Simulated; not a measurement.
# 2H-TaSe2 monolayer in a perpendicular field

Aim: how the 2H-TaSe2 monolayer screens a field along its normal, and what the field does to its bands. A positive field points along +c.

Calculated with an electronic-structure code; plane-wave DFT, PBE-D3(BJ), built-in PAW.

Most raw output is cut from this account.

## (1) The starting structure

The cell holds 3 atoms: 2 Se and 1 Ta. Cell: a = 3.470 Å, b = 3.470 Å, c = 38.568 Å, α = 90.0°, β = 90.0°, γ = 120.0°. Vacuum lies along c.

## (2) Relaxation

The starting cell is a guess, so the in-plane lattice and the atoms are relaxed first, with the slab cut off from its images along the normal.

input.yaml reads:

```yaml
crystal:
  lattice:
    - [3.47, 0.0, 0.0]
    - [-1.735, 3.0051081511, 0.0]
    - [0.0, 0.0, 38.5676871793]
  atoms:
    - { symbol: Se, position: [0.3333333333, 0.6666666667, 0.4511548727] }
    - { symbol: Ta, position: [0.0, 0.0, 0.5], spin: 1.0 }
    - { symbol: Se, position: [0.3333333333, 0.6666666667, 0.5488451273] }
  periodic: [true, true, false]
magnetization:
  spin_polarized: true
kpoints:
  mp_grid: { grid: [12, 12, 1] }
hamiltonian:
  xc: pbe
  dispersion: d3bj
scf:
  occupations: { method: fermi_dirac, width: 0.05 }
  convergence: { dr2_threshold: 1.0e-09 }
relax:
  f_tol: 0.004
  max_steps: 90
  cell: {}
output:
  write_potential: true
  write_density: true
  volumetric_format: npy
```

Launch:

```
$ dft run input.yaml --threads 2 --pin off --max-ram 3072MiB --backend cpu --events-out ev --progress --plain --runs-dir out
```

Run time: 2.7 min. Hardware: 2 threads of Arm Neoverse V1, shared host; peak memory 0.79 GiB; 5.4 min of CPU time.

Relaxation path:

```csv
step,energy less that of the first step (eV),largest force component (eV/Å),volume (Å³)
1,0.0000,2.4824,402.17
2,-0.5957,0.1903,398.96
3,-0.6005,0.0727,394.17
4,-0.6008,0.0062,394.44
5,-0.6008,0.0001,394.56
6*,-0.6007,0.0002,394.56
```

Relaxation steps marked * repeat the geometry before them on a plane-wave basis chosen anew for their cell, so energy and pressure can jump there.

Forces are held to the 12 operations that the run works with; a distortion that breaks them can't arise in this run.

```
cell as run  before  after  change
      a (Å)   3.470  3.437  -1.0 %
      b (Å)   3.470  3.437  -1.0 %
```

The atoms that moved most (Å, along periodic axes as changes of fractional coordinates times the final cell, across vacuum about the mean position):

```
atom     dx     dy      dz  length
 Se3  0.000  0.000  -0.204   0.204
 Se1  0.000  0.000   0.204   0.204
```

The relaxed structure:

```xyz
3
Lattice="3.4370 0.0000 0.0000 -1.7185 2.9765 0.0000 0.0000 0.0000 38.5677" Properties=species:S:1:pos:R:3
Se    0.0000    1.9844   17.6035
Ta    0.0000    0.0000   19.2838
Se    0.0000    1.9844   20.9641
```

Numbers from this step:

```
energy at zero smearing : -20873.7953 eV
```

The lattice constant a goes from 3.470 to 3.437 Å.

## (3) Single point, field 0

A sawtooth potential applies the field, turning back in the middle of the vacuum. With the dipole correction the typed value is the field outside the slab. The induced dipole is small, so the SCF threshold is tight.

The cell differs from the one that the last finished run ended in (c 38.568 → 21.361 Å).

input.yaml reads:

```yaml
crystal:
  lattice:
    - [3.4370082782, 0.0, 0.0]
    - [-1.7185041391, 2.976536482, 0.0]
    - [0.0, 0.0, 21.3605936089]
  atoms:
    - { symbol: Se, position: [0.3333333333, 0.6666666667, 0.4213366054] }
    - { symbol: Ta, position: [0.0, 0.0, 0.5] }
    - { symbol: Se, position: [0.3333333333, 0.6666666667, 0.5786633946] }
kpoints:
  mp_grid: { grid: [18, 18, 1] }
  band_path:
    path: [[0, 0, 0], [0.5, 0, 0], [0.33333333, 0.33333333, 0], [0, 0, 0]]
    npoints: 16
hamiltonian:
  xc: pbe
  dispersion: d3bj
scf:
  occupations: { method: fermi_dirac, width: 0.02585 }
  convergence: { dr2_threshold: 1.0e-10 }
efield:
  axis: 3
  dipole_correction: true
  ramp_position: 0.97
  ramp_width: 0.06
  amplitude: 0
output:
  dos: { projected: true, e_range: [-6, 5] }
  write_potential: true
  write_density: true
  volumetric_format: npy
  elf: true
```

The job ended after 20 s (2 threads; peak memory 0.55 GiB).

Numbers from this step:

```
energy at zero smearing   : -20873.7946 eV
work function, upper face : 5.354 eV
dipole along the normal   : 2.49e-7 e·Å
```

Running mean over a fixed 2.5 Å (it still follows the layers) of the planar mean; the ramp of the sawtooth is left out. Table of electron's electrostatic potential energy less the Fermi level by z:

z (Å), electron's electrostatic potential energy less the Fermi level (eV) and a bar from the least value:
```
      3.0       5.35 ##############################
      3.5       5.35 ##############################
      4.0       5.35 ##############################
      4.5       5.35 ##############################
      5.0       5.35 ##############################
      5.5       5.35 ##############################
      6.0       5.32 ##############################
      6.5       5.20 ##############################
      7.0       4.62 ############################
      7.5       3.12 #########################
      8.0       1.31 #####################
      8.5      -0.67 #################
      9.0      -3.06 ############
      9.5      -6.29 #####
     10.0      -8.21 #
     10.5      -8.63 
     11.0      -8.58 
     11.5      -7.88 ##
     12.0      -5.40 #######
     12.5      -2.29 ##############
     13.0      -0.10 ##################
     13.5       1.83 ######################
     14.0       3.59 ##########################
     14.5       4.87 #############################
     15.0       5.25 ##############################
     15.5       5.33 ##############################
     16.0       5.35 ##############################
     16.5       5.35 ##############################
     17.0       5.35 ##############################
     17.5       5.35 ##############################
     18.0       5.35 ##############################
```

The density of states has structure finer than the step of the table below, so its rows give means over 0.25 eV, whole bins alone (the curve runs from -6 to 1.99 eV). Peaks (eV: height): -4.350: 4.85, -3.960: 5.95, -3.710: 5.89, -3.520: 6.36, -2.770: 8.25, -1.530: 6.41, -0.070: 5.56.

Table of density of states by energy, zero at the Fermi level; means over each step:

energy (eV), density of states (states/eV a cell) and a bar:
```
    -5.75       0.00 
    -5.50       0.97 ######
    -5.25       1.53 #########
    -5.00       1.99 ############
    -4.75       2.20 #############
    -4.50       2.51 ###############
    -4.25       1.95 ###########
    -4.00       2.90 #################
    -3.75       2.84 #################
    -3.50       3.23 ###################
    -3.25       1.12 #######
    -3.00       1.16 #######
    -2.75       3.45 ####################
    -2.50       3.27 ###################
    -2.25       2.05 ############
    -2.00       1.74 ##########
    -1.75       3.18 ###################
    -1.50       5.09 ##############################
    -1.25       3.33 ####################
    -1.00       2.47 ###############
    -0.75       0.75 ####
    -0.50       0.36 ##
    -0.25       2.00 ############
     0.00       2.92 #################
     0.25       1.54 #########
     0.50       1.17 #######
     0.75       0.10 #
     1.00       0.00
```

Projected DOS per atom over height of the atomic layer and energy from the Fermi level. Layers: Se Ta Se from below.

Values in states/eV, 22 rows by 3 columns, each cell a mean:
```
0.00 0.00 0.00
0.00 0.00 0.00
0.00 0.00 0.00
0.04 0.23 0.04
0.15 1.00 0.15
0.30 1.93 0.30
0.16 0.89 0.16
0.29 0.13 0.29
1.18 0.41 1.18
1.84 1.01 1.84
0.89 0.83 0.89
0.63 0.65 0.63
1.13 1.08 1.13
0.78 0.47 0.78
0.37 0.30 0.37
1.37 1.07 1.37
0.84 0.62 0.84
0.77 0.64 0.77
0.77 0.81 0.77
0.59 0.57 0.59
0.36 0.34 0.36
0.00 0.00 0.00
```
Columns: height of the atomic layer (Å) from 9 to 12.4; rows upwards: energy from the Fermi level (eV) from -5.96 to 1.96.

Electronic bands along the path, in eV, zero at the Fermi level:

```
  point  band 19  band 20  band 21  band 22  band 23  band 24  band 25  band 26
      Γ    -1.88    -1.64    -0.81    -0.81     0.65     3.26     3.26     3.35
halfway    -3.01    -1.80    -1.31    -1.27    -0.10     2.68     2.93     3.31
      M    -3.61    -2.47    -1.58    -0.86    -0.37     3.23     3.55     4.12
halfway    -3.53    -2.70    -2.35    -1.61     0.22     2.89     3.77     4.10
      K    -3.79    -3.31    -2.75    -1.76     0.69     2.23     3.70     4.20
halfway    -3.12    -2.55    -1.66    -0.99    -0.06     2.43     3.15     3.21
      Γ    -1.88    -1.64    -0.81    -0.81     0.65     3.26     3.26     3.35
```

Electrostatic potential energy in the ca plane at fractional y = 0.667, with atoms of Se within 0.2 Å of it. With pseudopotentials it is smooth inside the atoms' cores, unlike the true potential.

Ten even steps from '0' (-19 eV) to '9' (5 eV), each cell a mean:
```
99999999999999999998876422578889999999999999
99999999999999999999886312478999999999999999
99999999999999999987776534677788999999999999
99999999999999999841136666652136899999999999
99999999999999998501203777601202799999999999
99999999999999998314511787404530699999999999
99999999999999998303411787503421799999999999
99999999999999999610005777620004899999999999
99999999999999999875566655665568999999999999
```
Columns run along c (16.0 Å, from fractional 0.09 to 0.84 of the cell; values clipped at the 3rd and 97th percentile), rows up along a (3.4 Å). Atoms in or near the plane, at fractional coordinates: Se at (0.42, 0.33), Se at (0.58, 0.33).

ELF in the ca plane at fractional y = 0.667, with atoms of Se within 0.2 Å of it. It is the smooth field of the valence electrons, not physical close to the nuclei.

Values, 5 rows by 16 columns, each cell a mean:
```
0.00 0.00 0.00 0.00 0.00 0.02 0.13 0.28 0.18 0.18 0.28 0.13 0.02 0.00 0.00 0.00
0.00 0.00 0.00 0.00 0.01 0.15 0.49 0.59 0.27 0.27 0.59 0.49 0.15 0.01 0.00 0.00
0.00 0.00 0.00 0.00 0.07 0.56 0.83 0.59 0.47 0.47 0.59 0.83 0.56 0.07 0.00 0.00
0.00 0.00 0.00 0.00 0.10 0.63 0.82 0.41 0.47 0.47 0.41 0.82 0.63 0.10 0.00 0.00
0.00 0.00 0.00 0.00 0.03 0.33 0.72 0.73 0.38 0.38 0.73 0.72 0.33 0.03 0.00 0.00
```
Columns run along c (16.0 Å, from fractional 0.09 to 0.84 of the cell), rows up along a (3.4 Å). Atoms in or near the plane, at fractional coordinates: Se at (0.42, 0.33), Se at (0.58, 0.33).

Valence density in the ca plane at fractional y = 0.667, with atoms of Se within 0.2 Å of it. It is the smooth field of the valence electrons, not physical close to the nuclei.

Ten steps, logarithmic in the rise over the least value, from '0' (0 e/Å³) to '9' (33 e/Å³), each cell a mean:
```
00000000000000000000011111111000000000000000
00000000000000000000001121110000000000000000
00000000000000000001111111111110000000000000
00000000000000000112221111122221000000000000
00000000000000000136642111135652100000000000
00000000000000000259962111248973100000000000
00000000000000000248852111137863100000000000
00000000000000000124432111123432000000000000
00000000000000000011111111111111000000000000
```
Columns run along c (16.0 Å, from fractional 0.09 to 0.84 of the cell), rows up along a (3.4 Å). Atoms in or near the plane, at fractional coordinates: Se at (0.42, 0.33), Se at (0.58, 0.33).

The work function of the upper face is 5.35 eV.

## (4) Atoms held, field 0.1 V/Å

Edit input.yaml of step 3 so:

```diff
@@ -25,5 +25,4 @@
   ramp_width: 0.06
-  amplitude: 0
+  amplitude: 0.1
 output:
-  dos: { projected: true, e_range: [-6, 5] }
   write_potential: true
@@ -31,2 +30 @@
   volumetric_format: npy
-  elf: true
```

The job ended after 21 s (2 threads; peak memory 0.54 GiB).

The dipole is 0.0316 e·Å.

## (5) Atoms held, field -0.1 V/Å

Edit input.yaml of step 4 so:

```diff
@@ -25,3 +25,3 @@
   ramp_width: 0.06
-  amplitude: 0.1
+  amplitude: -0.1
 output:
```

Run time: 21 s. Hardware: 2 threads; peak memory 0.54 GiB.

The dipole is -0.0316 e·Å.

## (6) Response, atoms held

This step: plane-wave DFT, PBE-D3(BJ), built-in PAW; response to a field along the normal, atoms held.

The dipoles give the slope, and the difference of two potentials shows where the field is screened.

Numbers from this step:

```
equivalent conductor thickness p/(ε₀AE) : 5.595 Å
distance between the outer atoms        : 3.361 Å
```

The dipole of the cell by applied field:

```
applied field (V/Å)  dipole of the cell (e·Å)
            -0.1000                   -0.0316
             0.0000                    2.5e-7
             0.1000                    0.0316
```

Local field over the applied field, running mean. From the potentials at -0.1 and 0.1 V/Å; running mean over 2.5 Å. Table of local field over applied field by z:

```
z (Å)  local field over applied field
 4.01                           1.000
 4.30                           0.999
 4.75                           0.998
 5.04                           0.995
 5.49                           0.988
 5.79                           0.977
 6.23                           0.944
 6.53                           0.903
 6.82                           0.841
 7.27                           0.708
 7.57                           0.606
 8.01                           0.447
 8.31                           0.341
 8.75                           0.195
 9.05                           0.122
 9.35                          0.0775
 9.79                          0.0507
10.09                          0.0411
10.53                          0.0271
10.83                          0.0271
11.27                          0.0411
11.57                          0.0507
12.02                          0.0775
12.31                           0.122
12.61                           0.195
13.05                           0.341
13.35                           0.447
13.80                           0.606
14.09                           0.708
14.54                           0.841
14.83                           0.903
15.13                           0.944
15.58                           0.977
15.87                           0.988
16.32                           0.995
16.61                           0.998
17.06                           0.999
17.36                           1.000
```

Electrons, planar mean, per unit field. Induced electron density against z:

```csv
z (Å),induced electron density (e/Å³ per V/Å)
4.5,5.3e-6
5.0,1.7e-5
5.5,5.4e-5
6.0,1.6e-4
6.5,4.6e-4
7.0,0.00120
7.5,0.00264
8.0,0.00374
8.5,0.00172
9.0,6.2e-4
9.5,8.6e-4
10.0,-9.4e-4
10.5,-5.1e-4
11.0,9.1e-4
11.5,4.4e-4
12.0,-9.2e-4
12.5,-6.6e-4
13.0,-0.00248
13.5,-0.00366
14.0,-0.00218
14.5,-9.3e-4
15.0,-3.5e-4
15.5,-1.2e-4
16.0,-3.9e-5
16.5,-1.2e-5
17.0,-3.8e-6
```

By hand: between -0.1 and 0.1 V/Å the dipole changes by 0.06327 e·Å, a slope of 0.3163 e·Å²/V. A perfect conductor of thickness t has p = ε₀AEt, so t = 180.95 × 0.3163 / 10.230 = 5.60 Å (e/ε₀ = 180.95 V·Å, A in Å²).

The induced dipole is that of a conductor 5.60 Å thick.

## (7) Summary of results

```
gap without field                          : none
work function, upper face                  : 5.35 eV
equivalent conductor thickness, atoms held : 5.60 Å
```

In words: The induced dipole equals that of a perfect conductor 5.60 Å thick, while the outer atoms lie 3.36 Å apart. There is no gap over 0.03 eV, with or without the field. The first relaxation ran with spin and lost its moment, and the later runs have none; other magnetic states were not tried. Spin-orbit coupling is left out, which matters for the bands of elements this heavy.

[Logs are printed without paths, hosts, clocks, repeated set-up lines and the standing remarks that a program may print on its own settings, such as how far it seeks lower states.]

[Hosts, paths, dates, database ids (printed as entryN), source tags and the programs' standing remarks are cut or masked in the printed files.]

[Maps of the electrostatic potential energy from the program leave out the sawtooth potential of an applied field or a dipole correction, so their vacuum need not be flat; planar profiles and work functions include it.]

[The density of states shown here was stored with 400 of the rows of the run's finer table, so its peaks can read low, often by over a quarter, or be missed, and its means over a window can be off by a tenth or more.]
